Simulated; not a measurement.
Two G0W0 runs on AlGaP2 (zincblende [001] superlattice).

The cell holds 12 atoms: 3 Ga, 6 P and 3 Al. Its edges and angles: a = 3.830 Å, b = 3.830 Å, c = 16.219 Å, α = 90.0°, β = 90.0°, γ = 90.0°. It derives from GaP. Regions: GaP, 6 atoms (3 Ga and 3 P); AlP, 6 atoms (3 Al and 3 P). The structure's axis is c.

```xyz
12
Lattice="3.8304 0.0000 0.0000 0.0000 3.8304 0.0000 0.0000 0.0000 16.2186" Properties=species:S:1:pos:R:3 pbc="T T T"
Ga    0.0000    0.0000    0.6963
P     1.9152    0.0000    2.0380
Ga    1.9152    1.9152    3.3786
P     0.0000    1.9152    4.7191
Ga    0.0000    0.0000    6.0608
P     1.9152    0.0000    7.4074
Al    1.9152    1.9152    8.7643
P     0.0000    1.9152   10.1255
Al    0.0000    0.0000   11.4879
P     1.9152    0.0000   12.8502
Al    1.9152    1.9152   14.2115
P     0.0000    1.9152   15.5683
```

The structure was relaxed with LDA. The runs that relaxed it are not among those shown. PAW set soft_2, made with PBE.

The first (start LDA, 4×4×2 mesh, 710 empty bands, screening to 120 eV; 1 × NVIDIA H100 80GB HBM3 (shared by 6 runs) with 3 threads of AMD EPYC 7R13 (Zen 3), shared host) gave, on its mesh: starting gap 1.31 eV, G0W0 gap 2.01 eV, RPA ε∞ (mean) 10.75, 56 s.

The second gave: starting gap 1.31 eV, G0W0 gap 1.76 eV, RPA ε∞ (mean) 10.96, 30 s.

Question: What was changed in the input? Choose among start, files, mesh, bands and cutoff, frequency model or another key.

Changed: empty bands from 710 to 179 and screening cutoff (eV) from 120.0 to 48. The starting gap stayed, which rules out the functional and points to the GW step. Other changes could give like numbers; this is the one that was made.

Limits: not at the basis limit; no spin-orbit coupling; coarse k mesh.

[Paths, hosts, dates, memory and timing lines, banners, echoed tables and standing remarks are left out of the program output.]

[Logs are printed without paths, hosts, clocks, repeated set-up lines and the standing remarks that a program may print on its own settings, such as how far it seeks lower states.]

[Runs of the session that timed out or met a known fault of the program may be left out.]

[Cells called generated may have been cut or substituted from an entry of the Crystallography Open Database or the Materials Project.]

[Hosts, paths, dates, database ids (printed as entryN), source tags and the programs' standing remarks are cut or masked in the printed files.]
